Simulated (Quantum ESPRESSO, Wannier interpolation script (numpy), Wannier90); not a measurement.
# 1T MoBrI monolayer: intrinsic Hall effects, part 2 of 3

Wanted: a Wannier model of 1T MoBrI monolayer with spin–orbit coupling, checked against the run, and its Hall response.

Quantum ESPRESSO and Wannier90; PBE, plane waves, spinors with spin–orbit coupling; Wannier interpolation.

So far. Step 3 (Relaxation): Over 11 geometries the lattice constant goes from 3.861 to 3.872 Å and the thickness between the outer atoms from 3.16 to 3.15 Å; the total force ends at 0.012 eV/Å. Step 4 (The state with spin–orbit coupling): The run ends ferromagnetic, in the typed pattern.

**8. Wannier90**

Level of this step: PBE plane-wave DFT on spinors with spin-orbit coupling, PseudoDojo norm-conserving fully relativistic potentials; Wannier functions (Wannier90).

The subspace is chosen for smoothness across the zone with the frozen states kept; with no localisation steps the functions are the projections of the trial orbitals on that subspace.

Contents of w.win:

```
num_wann = 28
num_bands = 94
exclude_bands = 1-8
dis_win_max = 17.79
dis_froz_max = 4.34
dis_num_iter = 100
dis_conv_tol = 1e-7
dis_mix_ratio = 0.8
num_iter = 0
conv_tol = 1e-6
conv_window = 4
num_print_cycles = 50
guiding_centres = true
spinors = true
spn_formatted = true
write_u_matrices = true
begin projections
f=0.000000,0.000000,0.503035:s;d
f=0.333333,0.666667,0.595392:s;p
f=0.666667,0.333333,0.401572:s;p
end projections
begin unit_cell_cart
ang
 3.87219146 0.00000000 0.00000000
 -1.93609573 3.35341617 0.00000000
 0.00000000 0.00000000 16.26000000
end unit_cell_cart
begin atoms_frac
Mo 0.00000000 0.00000000 0.50303527
Br 0.33333333 0.66666667 0.59539228
I 0.66666667 0.33333333 0.40157246
end atoms_frac
mp_grid = 4 4 1
begin kpoints
 0.0000000000 0.0000000000 0.0000000000
 0.0000000000 0.2500000000 0.0000000000
 0.0000000000 0.5000000000 0.0000000000
 ... (the rest of the uniform mesh)
end kpoints
```

Command:

```console
$ OMP_NUM_THREADS=1 mpirun -n 4 wannier90.x w > wannier90.out
```

Output:

```text
[excerpt: banners, tables of k-points and intermediate centres left out]
                                    SYSTEM
                                    ------
                              Lattice Vectors (Ang)
                    a_1     3.872191   0.000000   0.000000
                    a_2    -1.936096   3.353416   0.000000
                    a_3     0.000000   0.000000  16.260000
                   Unit Cell Volume:     211.13723  (Ang^3)
                        Reciprocal-Space Vectors (Ang^-1)
                    b_1     1.622643   0.936834  -0.000000
                    b_2     0.000000   1.873667   0.000000
                    b_3     0.000000  -0.000000   0.386420
 *----------------------------------------------------------------------------*
 |   Site       Fractional Coordinate          Cartesian Coordinate (Ang)     |
 +----------------------------------------------------------------------------+
 | mo   1   0.00000   0.00000   0.50304   |    0.00000   0.00000   8.17935    |
 | br   1   0.33333   0.66667   0.59539   |   -0.00000   2.23561   9.68108    |
 | i    1   0.66667   0.33333   0.40157   |    1.93610   1.11781   6.52957    |
 *----------------------------------------------------------------------------*
                                ------------
[... cut ...]
  WF centre and spread   10  (  0.000000, -0.002331,  8.152373 )     1.74758982
  WF centre and spread   11  ( -0.000000, -0.007108,  8.159688 )     1.43914974
  WF centre and spread   12  ( -0.000000,  0.002376,  8.152374 )     1.74758908
  WF centre and spread   13  ( -0.000017,  2.235621,  9.673273 )     0.97919653
  WF centre and spread   14  ( -0.000017,  2.235621,  9.669938 )     1.01383503
  WF centre and spread   15  ( -0.000000,  2.235611,  9.682005 )     1.74472486
  WF centre and spread   16  ( -0.000000,  2.235611,  9.678563 )     1.74517723
  WF centre and spread   17  (  0.000017,  2.246425,  9.631022 )     1.75976580
  WF centre and spread   18  (  0.000017,  2.268968,  9.628391 )     1.75148794
  WF centre and spread   19  ( -0.000000,  2.224272,  9.631022 )     1.75978011
  WF centre and spread   20  ( -0.000001,  2.200676,  9.628391 )     1.75153730
  WF centre and spread   21  (  1.936113,  1.117795,  6.539709 )     1.34298774
  WF centre and spread   22  (  1.936113,  1.117795,  6.535433 )     1.30537015
  WF centre and spread   23  (  1.936099,  1.117804,  6.527874 )     2.24295314
  WF centre and spread   24  (  1.936097,  1.117805,  6.508846 )     2.26088352
  WF centre and spread   25  (  1.936079,  1.163526,  6.446939 )     2.01435027
  WF centre and spread   26  (  1.936082,  1.223759,  6.468993 )     1.87876548
  WF centre and spread   27  (  1.936097,  1.069985,  6.446947 )     2.01438718
  WF centre and spread   28  (  1.936098,  1.007452,  6.468994 )     1.87892416
  Sum of centres and spreads ( 15.488770, 26.818334,225.372954 )    51.69572387
         Spreads (Ang^2)       Omega I      =    38.702164175
        ================       Omega D      =     0.302305143
                               Omega OD     =    12.691254573
    Final Spread (Ang^2)       Omega Total  =    51.695723891
 Writing checkpoint file w.chk... done
 *---------------------------------------------------------------------------*
 |                               PLOTTING                                    |
 *---------------------------------------------------------------------------*
 *===========================================================================*
 *===========================================================================*
 All done: wannier90 exiting
```

Wannier90's subspace iteration was stopped at its cap, which is common practice; the check of the interpolation is the first test of the model.

Read from the output:

```yaml
gauge_invariant_spread: 38.70 Å²
diagonal_spread: 0.3023 Å²
off_diagonal_spread: 12.69 Å²
total_spread: 51.70 Å²
```

**9. Check of the interpolation**

Before any sum the model is held against the path.

Contents of w.win:

```
(the same file with)
geninterp = true
```

Command:

```console
$ OMP_NUM_THREADS=1 postw90.x w > geninterp.out
```

Output:

```text
[excerpt: banners, tables of k-points and intermediate centres left out]
                                    SYSTEM
                                    ------
                              Lattice Vectors (Ang)
                    a_1     3.872191   0.000000   0.000000
                    a_2    -1.936096   3.353416   0.000000
                    a_3     0.000000   0.000000  16.260000
                   Unit Cell Volume:     211.13723  (Ang^3)
                        Reciprocal-Space Vectors (Ang^-1)
                    b_1     1.622643   0.936834  -0.000000
                    b_2     0.000000   1.873667   0.000000
                    b_3     0.000000  -0.000000   0.386420
 *----------------------------------------------------------------------------*
 |   Site       Fractional Coordinate          Cartesian Coordinate (Ang)     |
 +----------------------------------------------------------------------------+
 | mo   1   0.00000   0.00000   0.50304   |    0.00000   0.00000   8.17935    |
 | br   1   0.33333   0.66667   0.59539   |   -0.00000   2.23561   9.68108    |
 | i    1   0.66667   0.33333   0.40157   |    1.93610   1.11781   6.52957    |
 *----------------------------------------------------------------------------*
 *-------------------------------- POSTW90 -----------------------------------*
 |  Number of Wannier Functions               :                28             |
 |  Number of electrons per state             :                 1             |
 |  Scissor shift applied to conduction bands :             0.000             |
 |  Number of valence bands                   :       not defined             |
 |  Fermi energy (eV)                         :             0.000             |
 |  Output verbosity (1=low, 5=high)          :                 1             |
[... cut ...]
 *----------------------------------------------------------------------------*
 *----------------------------------------------------------------------------*
 *------------------------Generic Band Interpolation--------------------------*
 |  Compute Properties at given k-points      :                 T             |
 |  Calculate band gradients                  :                 F             |
 |  Write data into a single file             :                 T             |
 *----------------------------------------------------------------------------*
 *---------------------------------- K-MESH ----------------------------------*
 +----------------------------------------------------------------------------+
 |                    Distance to Nearest-Neighbour Shells                    |
 |                    ------------------------------------                    |
 |          Shell             Distance (Ang^-1)          Multiplicity         |
 |          -----             -----------------          ------------         |
 +----------------------------------------------------------------------------+
 | The b-vectors are chosen automatically                                     |
 | The following shells are used:                       1,  2                 |
 +----------------------------------------------------------------------------+
 |                        Shell   # Nearest-Neighbours                        |
 |                        -----   --------------------                        |
 |                          1               2                                 |
 |                          2               6                                 |
 +----------------------------------------------------------------------------+
 | Completeness relation is fully satisfied [Eq. (B1), PRB 56, 12847 (1997)]  |
 +----------------------------------------------------------------------------+
 |                  b_k Vectors (Ang^-1) and Weights (Ang^2)                  |
 |                  ----------------------------------------                  |
 |            No.         b_k(x)      b_k(y)      b_k(z)        w_b           |
 |            ---        --------------------------------     --------        |
 +----------------------------------------------------------------------------+
 |                           b_k Directions (Ang^-1)                          |
 |                           -----------------------                          |
 |            No.           x           y           z                         |
 |            ---        --------------------------------                     |
 +----------------------------------------------------------------------------+
 Reading restart information from file w.chk :
 written on   at 00:56:48 ... done
 *---------------------------------------------------------------------------*
 |                      Generic Band Interpolation routines                  |
 *---------------------------------------------------------------------------*
 |                                All done.                                  |
 *---------------------------------------------------------------------------*
 *===========================================================================*
 *===========================================================================*
 All done: postw90 exiting
```

Wannier model against the run's bands. Electronic bands along the path, in eV, zero at the Fermi level; # counts the bands kept:

```csv
point,#12,#13,#14,#15,#16,#17,#18,#19
Γ,-1.59,-1.59,-1.20,-0.33,-0.32,0.03,1.05,1.32
halfway,-1.76,-0.92,-0.69,-0.55,0.49,0.64,0.68,1.10
M,-2.02,-0.94,-0.76,-0.51,0.87,1.11,1.33,1.68
halfway,-1.53,-0.75,-0.65,-0.31,0.75,0.90,0.99,1.50
K,-1.16,-0.77,-0.76,0.31,0.50,0.77,0.78,1.40
halfway,-1.42,-1.10,-0.54,-0.12,0.14,0.71,0.92,1.04
Γ,-1.59,-1.59,-1.20,-0.33,-0.32,0.03,1.05,1.32
```

The same for DFT:

```csv
point,#12,#13,#14,#15,#16,#17,#18,#19
Γ,-1.59,-1.59,-1.20,-0.33,-0.32,0.03,1.05,1.32
M,-2.02,-0.94,-0.76,-0.51,0.87,1.11,1.33,1.68
K,-1.13,-0.76,-0.75,0.36,0.51,0.79,0.79,1.41
Γ,-1.59,-1.59,-1.20,-0.33,-0.32,0.03,1.05,1.32
```

This step gave:

* miss along the path near the Fermi energy, r.m.s.: 0.0244 eV
* miss along the path near the Fermi energy, largest: 0.1098 eV

[end of part 2 of 3]

[Logs and program files are shortened in this print: banners, set-up blocks, solver, clock and traceback lines can be left out without a mark of their own.]

[Logs are printed without paths, hosts, clocks, repeated set-up lines and the standing remarks that a program may print on its own settings, such as how far it seeks lower states.]

[Hosts, paths, dates, database ids (printed as entryN), source tags and the programs' standing remarks are cut or masked in the printed files.]

[Where a cell is said to come from a database of computed structures, the database is the Materials Project.]

[Lattice constants of own cells that a recipe calls measured were typed without a cited source.]

[This study's Quantum ESPRESSO runs used version 7.5.]
